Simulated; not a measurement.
# Residual resistivity of random alloys in Pd

Which partners scatter the electrons of Pd most when mixed in at random, once Nordheim's factor x(1 − x) is divided out?

**Method.** Plane waves with PAW datasets at their recommended cutoffs (420 eV for most), Fermi-Dirac smearing; ballistic transmission by layer matching. A region of three lengths between perfect Pd(111) leads has the given share of its sites taken by the solute at random, in a 2×2 lateral cell on the host's lattice, PBE. The area resistance is RA = A (h/2e²)(1/T − 1/N), with T the zone-mean transmission per spin and N the lead's channels, both averaged over a few energies near the Fermi level; for magnets each spin is taken apart, with h/e², and the two conduct in parallel. The slope against length is the resistivity.

The runs side by side:

| solute | fraction x | groups apart | slope (µΩ cm) | slope / x(1 − x) (µΩ cm) | scatter of fit (% of rise) |
| --- | --- | --- | --- | --- | --- |
| Pt | 0.75 | 0 | 6.8 | 36 | 0.2 |
| Rh | 0.25 | 1 | 22 | 116 | 7 |
| Ir | 0.25 | 1 | 40 | 215 | 3 |
| Zn | 0.5 | 2 | 69 | 278 | 13 |
| Ru | 0.125 | 2 | 37 | 337 | 15 |
| Os | 0.125 | 2 | 52 | 477 | 15 |
| Al | 0.125 | 3 | 55 | 502 | 16 |
| Mo | 0.125 | 4 | 78 | 709 | 0.9 |
| Nb | 0.125 | 5 | 91 | 831 | 7 |

By hand for Nb 12.5 %: 90.9 µΩ cm / (0.125 × 0.875) = 831 µΩ cm.

What this shows: Divided by x(1 − x), the resistivity runs from 36 µΩ cm (Pt 75 %) to 831 (Nb 12.5 %). Its logarithm follows the distance in group number from Pd closely (correlation 0.89).

Caveats: Atoms sit on the host's lattice, so size misfit doesn't scatter, and one draw for each length in a small cell leaves scatter of tens of per cent. For weak scatterers the regions are short against the mean free path, and the slope runs some 5 to 20 % over the bulk value. Many of these pairs order or separate in practice. Rows Zn 50 % may be hypothetical phases, since the solute's own structure is another. Group numbers don't measure valence across the s, p and d blocks. 1 further finished session of this kind is left out: a lead's potential stepped by over 60 meV, the points scattered by over a quarter of the rise, or the slope wasn't positive. Spin-orbit coupling is left out, which matters for Ir, Os and Pt.

Measured cost of this study's runs, whether or not they are used above (SCF and transmission, PBE, 40 to 72 atoms, k-mesh 5×5×1, cutoff 420 eV), on shared hosts:

| formula | hardware | runs | wall time |
| --- | --- | --- | --- |
| various | 4 threads of Arm Neoverse V1 | 12 | 4.1 to 35 min each |
| IrPd9; IrPd6; IrPd5 | 4 threads of Intel Xeon 6975P-C (Granite Rapids) | 3 | 3.4 to 16 min each |
| Pd19Ru; Pd13Ru; Pd11Ru | 4 threads of Intel Xeon Platinum 8488C (Sapphire Rapids) | 3 | 3.1 to 13 min each |
| OsPd19; OsPd13; OsPd11 | 4 threads of Arm Neoverse N1 | 3 | 6.9 to 47 min each |
| AlPd19; AlPd13; AlPd11 | 4 threads of AMD EPYC 7571 | 3 | 9.7 to 58 min each |
| NbPd19; NbPd13; NbPd11 | 4 threads of Arm Neoverse V2 | 3 | 4.1 to 29 min each |
